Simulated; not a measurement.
```xyz
6
Lattice="3.809 0.000 0.000 0.000 3.809 0.000 0.000 0.000 2.302" Properties=species:S:1:pos:R:3 pbc="T T T" subject="BeH2 (model cell, started as rutile): phonons and vibrational spectra" method="DFT PBEsol, scalar-relativistic, plane waves, PAW" program="unnamed code" settings_of_one_run="cutoff 420 eV, 6×6×8 k-mesh, 2×2×4 q-mesh, fixed occupations" cost="5 runs, 40 s in all on 8 threads of Arm Neoverse V1, shared host (the runs of this entry)" notes="The structure was built from a prototype and need not be the compound’s stable phase. The program’s warnings: phonon interpolation lacks quadrupole term. The program warns that the interpolation holds no quadrupole term, so branches close to Γ can be off in this crystal. The starting cell was built on a prototype and not taken from a measurement, so the phase need not exist. With the field response the log warns that the k mesh is coarse for the force constants too, so the frequencies may not be converged. The q mesh stands for a supercell only 7.6 Å across, so branches between the solved wavevectors are rough. These are harmonic frequencies at zero temperature: anharmonic shifts, linewidths and thermal expansion are left out." space_group_after_relaxation_within_0p01_a="P4_2/mnm" volume_per_atom="5.57 Å³" gap_on_the_k_mesh="3.34 eV" highest_optical_mode_at_the_zone_centre_no_lo_to_term="1743 cm⁻¹" top_of_the_zone_centre_spectrum_with_the_field="1743 cm⁻¹" lowest_optical_zone_centre_mode="245 cm⁻¹" mean_high_frequency_dielectric_constant="6.45" mean_static_dielectric_constant="23.4" largest_born_charge_third_of_the_trace="1.99 e" lowest_mode_on_the_q_mesh_acoustic_modes_at_gamma_apart="181 cm⁻¹" highest_frequency_on_the_path_or_at_a_solved_wavevector="1743 cm⁻¹" zero_point_energy_per_atom="166 meV" heat_capacity_at_300_k="9.42 J/(mol atoms K)" vibrational_entropy_at_300_k="6.48 J/(mol atoms K)" debye_temperature_second_moment="1880 K" imaginary_modes_on_the_2x2x4_q_mesh="none"
Be    0.000    0.000    0.000
Be    1.904    1.904    1.151
H     1.153    1.153    0.000
H     2.655    2.655    0.000
H     3.058    0.751    1.151
H     0.751    3.058    1.151
```

[Logs are printed without paths, hosts, clocks, repeated set-up lines and the standing remarks that a program may print on its own settings, such as how far it seeks lower states.]

[Hosts, paths, dates, database ids (printed as entryN), source tags and the programs' standing remarks are cut or masked in the printed files.]
